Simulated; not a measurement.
# Vibrations of species on Ge(111)

Aim: bond lengths and vibrational modes of species bound on Ge(111).

Calculated with an electronic-structure code; DFT PBE, scalar-relativistic, plane waves, PAW; PAW set soft_1.

## (1) The bulk crystal behind the slab

It takes space group Fd-3m (No. 227, cubic). The conventional cell has a = 5.720 Å, b = 5.720 Å, c = 5.720 Å, α = 90.00°, β = 90.00°, γ = 90.00°. Nearest to Ge lie 4 Ge at 2.48 Å.

## (2) Relaxation of the host

The host crystal is relaxed at the same level, and its volume sets the scale of the cells that follow.

input.yaml reads:

```yaml
crystal:
  lattice:
    - [0.0, 2.86, 2.86]
    - [2.86, 0.0, 2.86]
    - [2.86, 2.86, 0.0]
  atoms:
    - { symbol: Ge, position: [0.0, 0.0, 0.0] }
    - { symbol: Ge, position: [0.25, 0.25, 0.25] }
kpoints:
  mp_grid: { grid: [10, 10, 10] }
hamiltonian:
  xc: pbe
  pseudopotentials: { kind: paw, paw: { folder: soft_1 } }
scf:
  occupations: { method: gaussian, width: 0.02 }
output:
  forces: true
  stress: true
  eigenvalues: true
relax:
  adjacent_minimum: "off"
  f_tol: 0.002
  max_steps: 60
  cell: { stress_tol: 0.02 }
```

Command:

```sh
$ dft run input.yaml --threads 8 --pin off --max-ram 20480MiB --backend cpu --events-out ev --progress --plain --runs-dir out
```

Numbers of over 12 decimals in the logs are rounded to 6 here.

Output:

```text
The last accepted step is kept in <dir> (removed where the run ends without a failure and the disk answers)
Engine: dft, aarch64-unknown-linux-gnu
Pseudopotentials: kind: paw
Pseudopotential: Ge, paw, valence charge 14, recommended cutoff 420 eV (normal), soft_1/Ge.paw
Functional definition: PBE
  parameter kappa = 0.804
  parameter beta = 0.066725
  exchange = pbe_x(kappa = kappa, mu = beta*pi^2/3)
[...]
--- Relaxed structure (3 steps of the walk, 3 accepted, 1 SCFs on fresh bases) ---
  F+E_penalty+E_count = -8589.97761606 eV   max|allowed force component| = 5.551e-17 eV/Å   (the final SCF, on the basis selected at the relaxed cell)
  cell:  # Å, volume = 47.7922 Å³
    - [0, 2.880331, 2.880331]
    - [2.880331, 0, 2.880331]
    - [2.880331, 2.880331, 0]
  atoms:
    - { symbol: Ge, position: [0, 0, 0] }
    - { symbol: Ge, position: [0.25, 0.25, 0.25] }
[key lines of the parts left out:]
SCF converged after 7 iterations
Free energy (F): -8589.977616 eV
Fermi energy:    7.851248 eV
P = ⅓ Tr σ = 0.0167 GPa (0.167 kbar)
```

The job ended after 2.8 s (8 threads of Arm Neoverse N1, shared host; peak memory 0.38 GiB).

Relaxation path:

```csv
step,energy less that of the first step (eV),largest force component (eV/Å),pressure (GPa),volume (Å³)
1,0.0000,0.0000,1.34,46.79
2,-0.0039,0.0000,0.23,47.62
3,-0.0040,0.0000,0.01,47.79
4*,-0.0042,0.0000,0.02,47.79
```

Relaxation steps marked * repeat the geometry before them on a plane-wave basis chosen anew for their cell, so energy and pressure can jump there.

The run keeps the 48 symmetry operations that it works with, so distortions that break them were not tested.

```csv
"conventional cell, symmetrised",before,after,change
a (Å),5.720,5.761,+0.7 %
b (Å),5.720,5.761,+0.7 %
c (Å),5.720,5.761,+0.7 %
volume (Å³/atom),23.39,23.90,+2.1 %
```

The relaxed structure:

```xyz
2
Lattice="0.0000 2.8803 2.8803 2.8803 0.0000 2.8803 2.8803 2.8803 0.0000" Properties=species:S:1:pos:R:3 pbc="T T T"
Ge    0.0000    0.0000    0.0000
Ge    1.4402    1.4402    1.4402
```

Numbers from this step:

```yaml
pressure: 0.01671 GPa
volume_per_atom: 23.90 Å³
gap_on_the_k_mesh: 0 eV
```

The forces vanish by symmetry.

The cell grew by 2.1 % in volume.

## (3) Relaxation in the fixed cell: CN

The slab carries CN. Its plane takes the lattice constant of the bulk relaxed at this level. The lowest layers and the H atoms that close the back face are held, and the other atoms relax. The program lengthens the typed cell of 33.9 Å along the normal to 61.5 Å, as its cut-off of the electrostatics needs, and moves no atom.

System of this step: CN on Ge(111). The cell holds 13 atoms: 10 Ge, 1 H, 1 C and 1 N. Its edges and angles: a = 4.073 Å, b = 4.073 Å, c = 61.457 Å, α = 90.0°, β = 90.0°, γ = 120.0°. It derives from Ge. Vacuum lies along c.

input.yaml reads:

```yaml
crystal:
  lattice:
    - [4.0734029202, 0.0, 0.0]
    - [-2.0367064957, 3.5276707618, 0.0]
    - [0.0, 0.0, 33.9349263902]
  atoms:
    - { symbol: Ge, position: [0.0, 0.0, 0.268583] }
    - { symbol: Ge, position: [0.333333, 0.666667, 0.293085] }
    - { symbol: Ge, position: [0.333333, 0.666667, 0.366592] }
    - { symbol: Ge, position: [0.666667, 0.333333, 0.391094] }
    - { symbol: Ge, position: [0.666667, 0.333333, 0.4646] }
    - { symbol: Ge, position: [0.0, 0.0, 0.489103] }
    - { symbol: Ge, position: [0.0, 0.0, 0.562609] }
    - { symbol: Ge, position: [0.333333, 0.666667, 0.587111] }
    - { symbol: Ge, position: [0.333333, 0.666667, 0.660618] }
    - { symbol: Ge, position: [0.666667, 0.333333, 0.68512] }
    - { symbol: H, position: [0.0, 0.0, 0.222582] }
    - { symbol: C, position: [0.666667, 0.333333, 0.742992] }
    - { symbol: "N", position: [0.666667, 0.333333, 0.777418] }
  periodic: [true, true, false]
kpoints:
  mp_grid: { grid: [8, 8, 1] }
hamiltonian:
  xc: pbe
  pseudopotentials: { kind: paw, paw: { folder: soft_1 } }
scf:
  occupations: { method: gaussian, width: 0.03 }
output:
  forces: true
  eigenvalues: true
relax:
  adjacent_minimum: "off"
  f_tol: 0.003
  max_steps: 120
  constraints: [{ sites: [0, 1, 10] }]
```

Output:

```text
Warning: crystal.periodic: the lattice vector that does not repeat stood 0.000° off the slab's normal, 33.935 Å along it as the deck builds it. The run solves the slab on a vector along the normal, 61.457 Å long, with every atom where it was (on the deck's vector they left 15.11 Å outside them, and the widest stretch free of ions among them is 2.49 Å). A fractional position that the run reports is one of the run's ce [...]
Warning: the atoms were moved onto the symmetric positions of the space group found under crystal.symmetry.tolerance 1.0e-5 (fractional; no operation is sought that the atoms, as they stand in a round, miss by more than twice it, and no atom is moved by as much as it), and the run uses the moved positions. Before a round's move an operation carried an atom to 4.39e-6 Å from where it should land, the largest such dist [...]
[...]
crystal.periodic: the lattice vector that does not repeat stood 0.000° off the slab's normal, 33.935 Å along it as the deck builds it. The run solves the slab on a vector along the normal, 61.457 Å long, with every atom where it was (on the deck's vector they left 15.11 Å outside them, and the widest stretch free of ions among them is 2.49 Å). A fractional position that the run reports is one of the run's cell, which [...]
[...]
Crystal: 13 atoms, lattice volume = 883.109 Å³
Basis set: ecut = 420 eV, 17233 PW (Γ), exchange–correlation on 60×60×864 points (8 copies of the dense FFT grid, shifted against one another)
Bands: 90, of which v1, the nominal top of the filled ones, is band 75 counted from 1 (74 counted from 0)
Symmetry: 6 space group operations
[...]
k-points: 10 of 64 (time reversal used)
[...]
SCF iter   1: F=—  HF=-43601.521862 eV  |F-HF|=—  |Δ(HF+E_count)|=         —  Δρ=3.21e-2  dr2=1.31e1  ethr=3.10e-3  ⟨swp⟩=9.0  Hψ=3956  notcnv=0  defer=8
[...]
SCF iter  18: F=-43598.647424 eV  HF=-43598.647424 eV  |F-HF|=6.18e-8  |Δ(HF+E_count)|=   1.80e-7  Δρ=3.34e-6  dr2=1.41e-7  ethr=1.50e-10  ⟨swp⟩=19.8  Hψ=5169  notcnv=0
SCF 1 converged in 18 iterations: F = -43598.647424 eV  dr2 = 1.41e-7
[...]
relax step   1: F+E_penalty+E_count = -43598.64742395 eV  Δ(F+E_penalty+E_count) = +0.000e0 eV  max|allowed force component| = 6.336e-1 eV/Å  Δτ_max = 0.0000 Å  (18 SCF iters, dr2 threshold 2.25e-7 eV, accepted)
[...]
SCF iter   8: F=-43598.669158 eV  HF=-43598.669159 eV  |F-HF|=1.78e-6  |Δ(HF+E_count)|=   9.15e-6  Δρ=1.44e-5  dr2=3.01e-6  ethr=1.67e-8  ⟨swp⟩=7.4  Hψ=4215  notcnv=0
SCF 2 converged in 8 iterations: F = -43598.669158 eV  dr2 = 3.01e-6
relax step   2: F+E_penalty+E_count = -43598.66915751 eV  Δ(F+E_penalty+E_count) = -2.173e-2 eV  max|allowed force component| = 4.603e-1 eV/Å  Δτ_max = 0.1235 Å  (8 SCF iters, dr2 threshold 2.51e-5 eV, accepted)
SCF iter   1: F=—  HF=-43598.676095 eV  |F-HF|=—  |Δ(HF+E_count)|=         —  Δρ=7.09e-4  dr2=3.09e-3  ethr=1.42e-4  ⟨swp⟩=3.2  Hψ=1464  notcnv=0  defer=83
[...]
SCF iter   7: F=-43598.675787 eV  HF=-43598.675795 eV  |F-HF|=8.31e-6  |Δ(HF+E_count)|=   7.30e-6  Δρ=2.06e-5  dr2=9.46e-6  ethr=8.83e-9  ⟨swp⟩=13.2  Hψ=4678  notcnv=0
SCF 3 converged in 7 iterations: F = -43598.675787 eV  dr2 = 9.46e-6
relax step   3: F+E_penalty+E_count = -43598.67578709 eV  Δ(F+E_penalty+E_count) = -6.630e-3 eV  max|allowed force component| = 9.385e-2 eV/Å  Δτ_max = 0.0209 Å  (7 SCF iters, dr2 threshold 1.32e-5 eV, accepted)
[...]
relax step   4: F+E_penalty+E_count = -43598.67595666 eV  Δ(F+E_penalty+E_count) = -1.696e-4 eV  max|allowed force component| = 1.903e-1 eV/Å  Δτ_max = 0.0120 Å  (8 SCF iters, dr2 threshold 5.50e-7 eV, accepted)
[...]
relax step   5: F+E_penalty+E_count = -43598.67612103 eV  Δ(F+E_penalty+E_count) = -1.644e-4 eV  max|allowed force component| = 5.995e-3 eV/Å  Δτ_max = 0.0021 Å  (7 SCF iters, dr2 threshold 2.26e-6 eV, accepted)
[...]
relax step   6: F+E_penalty+E_count = -43598.67612119 eV  Δ(F+E_penalty+E_count) = -1.641e-7 eV  max|allowed force component| = 5.531e-3 eV/Å  Δτ_max = 0.0000 Å  (5 SCF iters, accepted)
[...]
relax step   7: F+E_penalty+E_count = -43598.67612241 eV  Δ(F+E_penalty+E_count) = -1.216e-6 eV  max|allowed force component| = 3.236e-3 eV/Å  Δτ_max = 0.0011 Å  (8 SCF iters, accepted)
[...]
relax step   8: F+E_penalty+E_count = -43598.67612244 eV  Δ(F+E_penalty+E_count) = -3.241e-8 eV  max|allowed force component| = 3.538e-3 eV/Å  Δτ_max = 0.0002 Å  (7 SCF iters, accepted)
SCF iter   1: F=—  HF=-43598.676119 eV  |F-HF|=—  |Δ(HF+E_count)|=         —  Δρ=9.13e-6  dr2=2.87e-7  ethr=5.21e-9  ⟨swp⟩=2.0  Hψ=1370  notcnv=0
[...]
SCF iter   5: F=-43598.676123 eV  HF=-43598.676123 eV  |F-HF|=6.18e-9  |Δ(HF+E_count)|=   1.94e-8  Δρ=7.54e-7  dr2=7.01e-9  ethr=6.00e-12  ⟨swp⟩=7.3  Hψ=4062  notcnv=0
SCF 9 converged in 5 iterations: F = -43598.676123 eV  dr2 = 7.01e-9
relax step   9: F+E_penalty+E_count = -43598.67612251 eV  Δ(F+E_penalty+E_count) = -6.660e-8 eV  max|allowed force component| = 5.833e-4 eV/Å  Δτ_max = 0.0001 Å  (5 SCF iters, accepted)
SCF converged after 5 iterations
Free energy (F): -43598.676123 eV
[...]
Internal energy: -43598.676122 eV  (E = F + TS)
E sigma→0 (E₀):  -43598.676122 eV
Entropy (-TS):   -0.000000 eV (-0.000 meV/atom)
Fermi energy:    -6.442369 eV
[...]
--- Forces (eV/Å), atoms counted from 1 ---
  atom   1  Ge     0.00000000     0.00000000     0.24680929
  atom   2  Ge    -0.00000000    -0.00000000    -0.29363863
  atom   3  Ge     0.00000000     0.00000000    -0.00001037
  atom   4  Ge    -0.00000000    -0.00000000    -0.00001665
  atom   5  Ge     0.00000000     0.00000000    -0.00001005
  atom   6  Ge    -0.00000000    -0.00000000     0.00001574
  atom   7  Ge     0.00000000     0.00000000     0.00001556
  atom   8  Ge    -0.00000000    -0.00000000    -0.00000359
  atom   9  Ge     0.00000000     0.00000000    -0.00001024
  atom  10  Ge    -0.00000000    -0.00000000    -0.00010545
  atom  11  H     -0.00000000    -0.00000000     0.04689685
  atom  12  C     -0.00000000     0.00000000    -0.00044088
  atom  13  N      0.00000000     0.00000000     0.00058333
  max |Σ_I F_I| component: 8.49e-5 eV/Å
--- Band table (eV; the first three rows and the last of 10) ---
  k-point 0: bands = [... 71 lower, -6.8020, -6.8020, -6.5300, -6.5300, -6.3582, -6.3191, -6.1703, -5.8958, ... 11 higher]
  k-point 1: bands = [... 71 lower, -7.4428, -7.2334, -7.0614, -6.7778, -5.2787, -5.1598, -5.0114, -4.8253, ... 11 higher]
  k-point 2: bands = [... 71 lower, -7.9693, -7.6550, -7.5725, -7.2874, -5.4907, -5.1887, -4.9714, -4.7776, ... 11 higher]
  k-point 9: bands = [... 71 lower, -8.8725, -8.8239, -8.5568, -8.4041, -4.8042, -4.5023, -4.3884, -3.8000, ... 11 higher]
  ° read free of the cell's end (the report's vacuum.weakly_bound_levels)
--- Relaxed structure (9 steps of the walk, 9 accepted, 0 SCFs on fresh bases) ---
  F+E_penalty+E_count = -43598.67612251 eV   max|allowed force component| = 5.833e-4 eV/Å
  cell:  # Å, volume = 883.1088 Å³
    - [4.073403, 2.907305015380607e-6, 0.0]
    - [-2.036704, 3.527669, 0.0]
    - [0.0, 0.0, 61.456638]
  atoms:
    - { symbol: Ge, position: [-2.2116857433422338e-17, -4.2700886326057343e-17, 0.148305] }
    - { symbol: Ge, position: [0.333333, 0.666667, 0.161835] }
    - { symbol: Ge, position: [0.333333, 0.666667, 0.202156] }
    - { symbol: Ge, position: [0.666667, 0.333333, 0.215625] }
    - { symbol: Ge, position: [0.666667, 0.333333, 0.256151] }
[...]
- { symbol: Ge, position: [-2.195395272928754e-17, -4.237507732055756e-17, 0.310154] }
    - { symbol: Ge, position: [0.333333, 0.666667, 0.323674] }
    - { symbol: Ge, position: [0.333333, 0.666667, 0.364111] }
    - { symbol: Ge, position: [0.666667, 0.333333, 0.376903] }
    - { symbol: H, position: [-2.2116857433422338e-17, -4.2700886326057343e-17, 0.122905] }
    - { symbol: C, position: [0.666667, 0.333333, 0.408064] }
    - { symbol: N, position: [0.666667, 0.333333, 0.427053] }
```

It took 3.5 min on 8 threads; peak memory 3.2 GiB.

Step by step:

| step | energy less that of the first step (eV) | largest force component (eV/Å) |
| --- | --- | --- |
| 1 | 0.0000 | 0.6336 |
| 2 | -0.0217 | 0.4603 |
| 3 | -0.0284 | 0.0938 |
| 4 | -0.0285 | 0.1903 |
| 5 | -0.0287 | 0.0060 |
| 6 | -0.0287 | 0.0055 |
| 7 | -0.0287 | 0.0032 |
| 8 | -0.0287 | 0.0035 |
| 9 | -0.0287 | 0.0006 |

The run keeps the 6 symmetry operations that it works with, so distortions that break them were not tested.

The atoms that moved most (Å):

| atom | dx | dy | dz | length |
| --- | --- | --- | --- | --- |
| N13 | 0.000 | 0.000 | -0.136 | 0.136 |
| C12 | 0.000 | 0.000 | -0.135 | 0.135 |
| Ge10 | 0.000 | 0.000 | -0.086 | 0.086 |
| Ge9 | 0.000 | 0.000 | -0.041 | 0.041 |
| Ge8 | 0.000 | 0.000 | -0.032 | 0.032 |
| Ge7 | 0.000 | 0.000 | -0.031 | 0.031 |
| Ge6 | 0.000 | 0.000 | -0.027 | 0.027 |
| Ge5 | 0.000 | 0.000 | -0.024 | 0.024 |

This step gave:

| Property | Result |
| --- | --- |
| gap on the k-mesh | 0.1719 eV |

The largest force component left on a free atom is 0.58 meV/Å.

(Part 1 of 2 ends here.)

[Logs are printed without paths, hosts, clocks, repeated set-up lines and the standing remarks that a program may print on its own settings, such as how far it seeks lower states.]

[Hosts, paths, dates, database ids (printed as entryN), source tags and the programs' standing remarks are cut or masked in the printed files.]
